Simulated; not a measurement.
# Simulated STM of Sc2CCl2 MXene, 2 layers, AA, part 3 of 4

What would an STM show on Sc2CCl2 MXene, 2 layers, AA at several biases?

Plane-wave DFT, PBE-D3(BJ), built-in PAW (the session's first sound run).

So far. Step 2 (Relaxing the slab): The lattice constant a goes from 3.226 to 3.412 Å. Step 3 (Images and spectra): Over the biases and setpoints the corrugation runs from 0.030 to 0.66 Å.

## (4) Another functional: hamiltonian.xc = "rpbe"

This step: plane-wave DFT, RPBE, built-in PAW; Tersoff-Hamann images, but for the change named below.

The geometry is kept and the functional is RPBE; other changes against the main runs: but for the change named below files and no dispersion term, which doesn't act on the electrons.

The input, input.yaml:

```yaml
crystal:
  lattice:
    - [3.4117079454, 0.0, 0.0]
    - [-1.7058539727, 2.954625751, 0.0]
    - [0.0, 0.0, 31.6534941689]
  atoms:
    - { symbol: Cl, position: [0.3333333333, 0.6666666667, 0.2685327552] }
    - { symbol: Sc, position: [0.6666666667, 0.3333333333, 0.3213060294] }
    - { symbol: C, position: [0.0, 0.0, 0.3600274963] }
    - { symbol: Sc, position: [0.3333333333, 0.6666666667, 0.3987525058] }
    - { symbol: Cl, position: [0.6666666667, 0.3333333333, 0.4513252579] }
    - { symbol: Cl, position: [0.3333333333, 0.6666666667, 0.5486747421] }
    - { symbol: Sc, position: [0.6666666667, 0.3333333333, 0.6012474942] }
    - { symbol: C, position: [0.0, 0.0, 0.6399725037] }
    - { symbol: Sc, position: [0.3333333333, 0.6666666667, 0.6786939706] }
    - { symbol: Cl, position: [0.6666666667, 0.3333333333, 0.7314672448] }
kpoints:
  mp_grid: { grid: [24, 24, 1] }
hamiltonian:
  xc: rpbe
scf:
  occupations: { method: fermi_dirac, width: 0.05 }
  convergence: { dr2_threshold: 1.0e-09 }
  n_extra_bands: 18
efield:
  axis: 3
  dipole_correction: true
  ramp_position: 0.97
  ramp_width: 0.06
output:
  band_densities: [{ e_range: [-1.5, 0] }, { e_range: [0, 1.5] }]
  write_potential: true
  write_density: true
  volumetric_format: npy
```

Started as:

```
dft run input.yaml --threads 4 --pin off --max-ram 6144MiB --backend cpu --events-out ev --progress --plain --runs-dir out
```

Numbers of over 12 decimals in the logs are rounded to 6 here.

What it wrote:

```text
[...]
Crystal: 10 atoms, lattice volume = 319.077 Å³
Basis set: ecut = 420 eV, 6237 PW (Γ)
Bands: 58, of which v1, the nominal top of the filled ones, is band 40 counted from 1 (39 counted from 0)
Symmetry: 6 space group operations
k-points: 61 of 576 (time reversal used)
[...]
SCF iter   1: F=—  HF=-13413.163382 eV  |F-HF|=—  |Δ(HF+E_count)|=         —  Δρ=3.26e-3  dr2=7.27e-2  ethr=1.77e-3  p=0.000 e·Å  D=1.56e-13 V/Å  ΔV_dip=-0.00 eV  dr2_dipole=2.28e-8  V_vac-E_F(+/−)=5.87/5.87 eV  ⟨swp⟩=6.0  Hψ=14135  notcnv=0  defer=315
[...]
SCF iter  12: F=-13413.156823 eV  HF=-13413.156823 eV  |F-HF|=1.06e-10  |Δ(HF+E_count)|=  4.33e-10  Δρ=1.40e-7  dr2=1.73e-10  ethr=1.25e-12  p=0.000 e·Å  D=4.63e-7 V/Å  ΔV_dip=-0.00 eV  dr2_dipole=2.60e-11  V_vac-E_F(+/−)=5.41/5.41 eV  ⟨swp⟩=13.4  Hψ=14349  notcnv=0
SCF 1 converged in 12 iterations: F = -13413.156823 eV  dr2 = 1.73e-10
[...]
SCF converged after 12 iterations
Free energy (F): -13413.156823 eV
[...]
Internal energy: -13413.156811 eV  (E = F + TS)
E sigma→0 (E₀):  -13413.156817 eV
Entropy (-TS):   -0.000012 eV (-0.001 meV/atom)
Fermi energy:    2.151970 eV
Dipole field:    D = -0.000005 V/Å  (p = -0.000009 e·Å, saw-weighted, corrected)
Work function:   Φ+ = 5.4074 eV   Φ− = 5.4072 eV
[...]
--- Band table (eV; the first three rows and the last of 61) ---
  k-point 0: bands = [... 36 lower, 1.6844, 1.6844, 1.6957, 1.6957, 4.2472, 4.2472, 4.2505, 4.2505, ... 14 higher]
  k-point 1: bands = [... 36 lower, 1.6254, 1.6306, 1.6686, 1.6801, 4.2168, 4.2205, 4.2765, 4.2803, ... 14 higher]
  k-point 2: bands = [... 36 lower, 1.4560, 1.4718, 1.6266, 1.6380, 4.1149, 4.1210, 4.3608, 4.3656, ... 14 higher]
  k-point 60: bands = [... 36 lower, 0.1979, 0.1979, 1.1169, 1.1241, 4.7072, 4.7754, 5.0477, 5.0477, ... 14 higher]
--- Band densities, each state counted as filled ---
  window                                       electrons  max residual (eV)  cut levels
  e_range: [-1.5, 0]                            8.326389             4.1e-6           0
  e_range: [0, 1.5]                             2.145833             2.2e-4           0
```

The job ended after 33 s (4 threads of Arm Neoverse V2, shared host; peak memory 1.5 GiB).

Numbers from this step:

| Item | Value |
| --- | --- |
| dipole along the normal | -8.76e-6 e·Å |
| decay constant at -1.5 V | 1.354 Å⁻¹ |
| decay constant at +1.5 V | 1.249 Å⁻¹ |

Tip height over the top atom over a1 and a2. Constant current at the density 7.496e-05 e/Å^3, sample bias -1.5 V.

Ten even steps from '_' (2.22 Å) to '@' (2.71 Å):
```
......::::----====++++++++++++====----::::......
....::::::------==============------::::::......
::::::::::::::----------------::::::::::::::::::
::::::::::::::::::::::::::::::::::::::::::::--::
------::::::................::::::--------------
==----::::....__________....::::----============
====----::..____________..::----====++++++++++++
++====--::..__________..::--====++++**********++
++++==--::..________..::--==++++****########****
**++==--::..______..::--==++****######%%######**
**++==--::..____..::--==++**####%%%%%%%%%%%%####
**++==--::......::--==++**####%%%%@@@@@@%%%%####
**++==--::....::--==++**####%%@@@@@@@@@@@@%%####
**++==--::::::--==++**####%%@@@@@@@@@@@@@@%%####
++==--::::::::--==++**##%%@@@@@@@@@@@@@@@@%%##**
++==--::::::--==++**##%%%%@@@@@@@@@@@@@@%%%%##**
==----::::----==++**##%%@@@@@@@@@@@@@@@@%%##**++
==--::::::--==++**####%%@@@@@@@@@@@@@@%%####**++
--::::::::--==++**##%%%%@@@@@@@@@@@@%%%%##**++==
::::::::::--==++**####%%%%@@@@@@%%%%####**++==--
::....::::--==++**####%%%%%%%%%%%%####**++==--::
......::----==++****##############****++==----::
......::::--==++++****########****++++==--::::..
......::::--====++++**********++++====--::::....
```
Columns: a1 from 0 to 0.958; rows upwards: a2 from 0 to 0.958.

Tip height over the top atom over a1 and a2. Constant current at the density 3.479e-05 e/Å^3, sample bias +1.5 V.

Values in Å, 12 rows by 16 columns, each cell a mean:
```
2.40 2.40 2.40 2.40 2.41 2.41 2.42 2.43 2.43 2.42 2.41 2.41 2.40 2.40 2.40 2.40
2.41 2.39 2.36 2.34 2.31 2.30 2.29 2.29 2.30 2.31 2.33 2.36 2.39 2.41 2.42 2.43
2.44 2.40 2.33 2.28 2.21 2.18 2.17 2.18 2.22 2.27 2.34 2.39 2.44 2.47 2.48 2.47
2.47 2.41 2.31 2.23 2.14 2.11 2.12 2.17 2.26 2.34 2.43 2.48 2.53 2.54 2.54 2.52
2.49 2.41 2.30 2.21 2.13 2.12 2.19 2.27 2.38 2.46 2.54 2.58 2.61 2.61 2.59 2.56
2.50 2.42 2.31 2.23 2.19 2.22 2.32 2.41 2.51 2.57 2.63 2.66 2.67 2.66 2.63 2.58
2.49 2.41 2.32 2.27 2.28 2.34 2.44 2.52 2.60 2.65 2.69 2.71 2.70 2.68 2.64 2.58
2.48 2.40 2.34 2.33 2.38 2.45 2.54 2.60 2.66 2.70 2.72 2.72 2.71 2.68 2.62 2.56
2.45 2.40 2.37 2.39 2.46 2.52 2.59 2.64 2.69 2.71 2.72 2.71 2.68 2.65 2.59 2.53
2.42 2.40 2.40 2.44 2.50 2.55 2.61 2.64 2.68 2.69 2.68 2.67 2.63 2.59 2.53 2.48
2.40 2.40 2.42 2.45 2.50 2.54 2.59 2.61 2.63 2.63 2.62 2.60 2.56 2.52 2.47 2.43
2.40 2.40 2.42 2.44 2.47 2.50 2.52 2.54 2.54 2.54 2.52 2.50 2.47 2.45 2.42 2.40
```
Columns: a1 from 0 to 0.958; rows upwards: a2 from 0 to 0.958.

The gap is 0.88 eV.

## (5) Another functional: hamiltonian.xc = "lda"

This step: plane-wave DFT, LDA, built-in PAW; Tersoff-Hamann images, but for the change named below.

The geometry is kept and the functional is LDA; other changes against the main runs: but for the change named below files and no dispersion term, which doesn't act on the electrons.

Edit input.yaml of step 4 so:

```diff
@@ -19,3 +19,3 @@
 hamiltonian:
-  xc: rpbe
+  xc: lda
 scf:
```

What it wrote:

```text
[...]
Crystal: 10 atoms, lattice volume = 319.077 Å³
Basis set: ecut = 420 eV, 6237 PW (Γ)
Bands: 58, of which v1, the nominal top of the filled ones, is band 40 counted from 1 (39 counted from 0)
Symmetry: 6 space group operations
k-points: 61 of 576 (time reversal used)
[...]
SCF iter   1: F=—  HF=-13034.534759 eV  |F-HF|=—  |Δ(HF+E_count)|=         —  Δρ=5.29e-3  dr2=1.93e-1  ethr=1.77e-3  p=0.000 e·Å  D=1.56e-13 V/Å  ΔV_dip=-0.00 eV  dr2_dipole=3.32e-8  V_vac-E_F(+/−)=6.30/6.30 eV  ⟨swp⟩=6.1  Hψ=14355  notcnv=0  defer=264
[...]
SCF iter  12: F=-13034.498074 eV  HF=-13034.498074 eV  |F-HF|=1.44e-10  |Δ(HF+E_count)|=  9.06e-10  Δρ=2.86e-7  dr2=3.85e-10  ethr=1.25e-12  p=0.000 e·Å  D=2.46e-7 V/Å  ΔV_dip=-0.00 eV  dr2_dipole=7.71e-12  V_vac-E_F(+/−)=5.79/5.79 eV  ⟨swp⟩=12.7  Hψ=15292  notcnv=0
SCF 1 converged in 12 iterations: F = -13034.498074 eV  dr2 = 3.85e-10
[...]
SCF converged after 12 iterations
Free energy (F): -13034.498074 eV
[...]
Internal energy: -13034.498031 eV  (E = F + TS)
E sigma→0 (E₀):  -13034.498052 eV
Entropy (-TS):   -0.000043 eV (-0.004 meV/atom)
Fermi energy:    1.721999 eV
Dipole field:    D = -0.000003 V/Å  (p = -0.000005 e·Å, saw-weighted, corrected)
Work function:   Φ+ = 5.7931 eV   Φ− = 5.7930 eV
[...]
--- Band table (eV; the first three rows and the last of 61) ---
  k-point 0: bands = [... 36 lower, 1.3288, 1.3288, 1.3417, 1.3417, 3.7576, 3.7576, 3.7612, 3.7612, ... 14 higher]
  k-point 1: bands = [... 36 lower, 1.2657, 1.2718, 1.3115, 1.3246, 3.7274, 3.7316, 3.7880, 3.7923, ... 14 higher]
  k-point 2: bands = [... 36 lower, 1.0863, 1.1042, 1.2657, 1.2788, 3.6251, 3.6319, 3.8751, 3.8805, ... 14 higher]
  k-point 60: bands = [... 36 lower, -0.1630, -0.1630, 0.7530, 0.7615, 4.2150, 4.2972, 4.5902, 4.5902, ... 14 higher]
--- Band densities, each state counted as filled ---
  window                                       electrons  max residual (eV)  cut levels
  e_range: [-1.5, 0]                            8.597222             3.5e-6           0
  e_range: [0, 1.5]                             2.395833             3.8e-4           0
```

Wall time 36 s (4 threads); peak memory 1.5 GiB.

This step gave:

```
dipole along the normal  : -4.78e-6 e·Å
decay constant at -1.5 V : 1.394 Å⁻¹
decay constant at +1.5 V : 1.280 Å⁻¹
```

Tip height over the top atom over a1 and a2. Constant current at the density 7.183e-05 e/Å^3, sample bias -1.5 V.

Ten even steps from '_' (2.24 Å) to '@' (2.71 Å):
```
......::::----======++++++++======----::::......
......::::::------==========------::::::........
::::::::::::::::------------::::::::::::::::::::
::::::::::::::::::::::::::::::::::::::::::::::::
----::::::....................::::::------------
==----::::....__________....::::----============
====--::::..____________..::::--====++++++++++++
++==----::..__________..::----==++++**********++
++====--::..________..::--====++****########****
**++==--::..______..::--==++****##############**
**++==--::..____..::--==++****##%%%%%%%%%%%%##**
**++==--::......::--==++**####%%%%%%@@%%%%%%####
**++==--::....::--==++**####%%%%@@@@@@@@%%%%####
**==--::::..::::--==****##%%@@@@@@@@@@@@@@%%##**
++==--::::::::--==++**##%%%%@@@@@@@@@@@@%%%%##**
++==--::::::--==++**##%%%%@@@@@@@@@@@@@@%%%%##**
==--::::::::--==++**##%%%%@@@@@@@@@@@@%%%%##**++
==--::::::--==++**####%%@@@@@@@@@@@@@@%%####**++
--::::::::--==++**####%%%%@@@@@@@@%%%%####**++==
::::..::::--==++**####%%%%%%@@%%%%%%####**++==--
::....::::--==++**####%%%%%%%%%%%%####**++==--::
......::::--==++****##############****++==--::::
......::::--==++++******####******++++==--::::..
......::::--====++++**********++++====--::::....
```
Columns: a1 from 0 to 0.958; rows upwards: a2 from 0 to 0.958.

Tip height over the top atom over a1 and a2. Constant current at the density 3.527e-05 e/Å^3, sample bias +1.5 V.

Ten even steps from '0' (2.15 Å) to '9' (2.71 Å):
```
444444455555555554444444
444444444444444444444444
444443333333333334444444
544433222222222334445555
544332211111122334455555
544322110001122344556665
554321100001123455666666
554321000001234556677766
654321000012345667777776
654321000123456778888877
654321111234567788888877
654321112345677889998877
654322223456788999999887
654322234567789999999877
654333345677899999999877
554333455678899999998876
544444456788999999998876
544444566788999999988766
544445567788999999887765
544455667788899988877665
444455667788888888776655
444455666777787777666554
444455566677777766655544
444455555666666655555444
```
Columns: a1 from 0 to 0.958; rows upwards: a2 from 0 to 0.958.

The gap is 0.73 eV.

## (6) Varying the input

This step: plane-wave DFT, PBE-D3(BJ), built-in PAW; Tersoff-Hamann images.

A run with a changed input: it repeats the earlier run that gave the images with kpoints.mp_grid.grid from [24, 24, 1] to [5, 5, 1]; its output block differs too.

Edit input.yaml of step 5 so:

```diff
@@ -17,5 +17,6 @@
 kpoints:
-  mp_grid: { grid: [24, 24, 1] }
+  mp_grid: { grid: [5, 5, 1] }
 hamiltonian:
-  xc: lda
+  xc: pbe
+  dispersion: d3bj
 scf:
```

What it wrote:

```text
[...]
Crystal: 10 atoms, lattice volume = 319.077 Å³
Basis set: ecut = 420 eV, 6237 PW (Γ)
Bands: 58, of which v1, the nominal top of the filled ones, is band 40 counted from 1 (39 counted from 0)
Symmetry: 6 space group operations
k-points: 5 of 25 (time reversal used)
[...]
SCF iter   1: F=—  HF=-13381.361596 eV  |F-HF|=—  |Δ(HF+E_count)|=         —  Δρ=2.93e-3  dr2=8.22e-2  ethr=1.77e-3  p=0.000 e·Å  D=1.56e-13 V/Å  ΔV_dip=-0.00 eV  dr2_dipole=1.09e-7  V_vac-E_F(+/−)=5.97/5.97 eV  ⟨swp⟩=6.2  Hψ=1185  notcnv=0  defer=20
[...]
SCF iter  12: F=-13381.352129 eV  HF=-13381.352129 eV  |F-HF|=2.00e-10  |Δ(HF+E_count)|=  2.44e-10  Δρ=1.91e-7  dr2=2.25e-10  ethr=1.25e-12  p=0.000 e·Å  D=3.26e-7 V/Å  ΔV_dip=-0.00 eV  dr2_dipole=1.39e-11  V_vac-E_F(+/−)=5.49/5.49 eV  ⟨swp⟩=13.2  Hψ=1124  notcnv=0
SCF 1 converged in 12 iterations: F = -13381.352129 eV  dr2 = 2.25e-10
[...]
SCF converged after 12 iterations
Free energy (F): -13381.352129 eV
[...]
Internal energy: -13381.352092 eV  (E = F + TS)
E sigma→0 (E₀):  -13381.352110 eV
Entropy (-TS):   -0.000037 eV (-0.004 meV/atom)
Fermi energy:    2.056817 eV
Dipole field:    D = -0.000004 V/Å  (p = -0.000006 e·Å, saw-weighted, corrected)
Work function:   Φ+ = 5.4874 eV   Φ− = 5.4873 eV
[...]
--- Band table (eV; the first three rows and the last of 5) ---
  k-point 0: bands = [... 36 lower, 1.5912, 1.5912, 1.6031, 1.6031, 4.1024, 4.1024, 4.1058, 4.1058, ... 14 higher]
  k-point 1: bands = [... 36 lower, 0.7741, 0.8551, 1.3783, 1.3871, 3.4089, 3.4381, 4.6676, 4.6752, ... 14 higher]
  k-point 2: bands = [... 36 lower, 0.8339, 0.8665, 1.3046, 1.3116, 2.5510, 2.5960, 5.4407, 5.4786, ... 14 higher]
  k-point 4: bands = [... 36 lower, 0.5284, 0.5306, 0.9708, 0.9825, 3.6122, 3.6633, 5.2382, 5.2414, ... 14 higher]
--- Band densities, each state counted as filled ---
  window                                       electrons  max residual (eV)  cut levels
  e_range: [-1.5, 0]                            8.080000             3.5e-6           0
  e_range: [0, 1.5]                             1.920000             1.4e-4           0
```

It took 3.1 s on 4 threads; peak memory 0.7 GiB; 12 s of CPU time.

```tsv
quantity	this run	earlier run	difference
decay constant at -1.5 V (Å⁻¹)	1.378	1.365	0.012
corrugation at -1.5 V, setpoint from 2.5 Å (Å)	0.4974	0.4855	0.012
decay constant at +1.5 V (Å⁻¹)	1.148	1.254	-0.11
corrugation at +1.5 V, setpoint from 2.5 Å (Å)	0.4571	0.6073	-0.15
```

What moves beyond 0.01 in its unit (for the dipole 0.5 % and 5e-5 e·Å, for corrugations under 0.1 Å a tenth of their size): corrugation at +1.5 V, setpoint from 2.5 Å (-0.15 Å), decay constant at +1.5 V (-0.106 Å⁻¹), decay constant at -1.5 V (+0.0124 Å⁻¹) and corrugation at -1.5 V, setpoint from 2.5 Å (+0.0119 Å).

The change shows in the results, which are not taken further.

[end of part 3 of 4]

[Logs are printed without paths, hosts, clocks, repeated set-up lines and the standing remarks that a program may print on its own settings, such as how far it seeks lower states.]

[Hosts, paths, dates, database ids (printed as entryN), source tags and the programs' standing remarks are cut or masked in the printed files.]
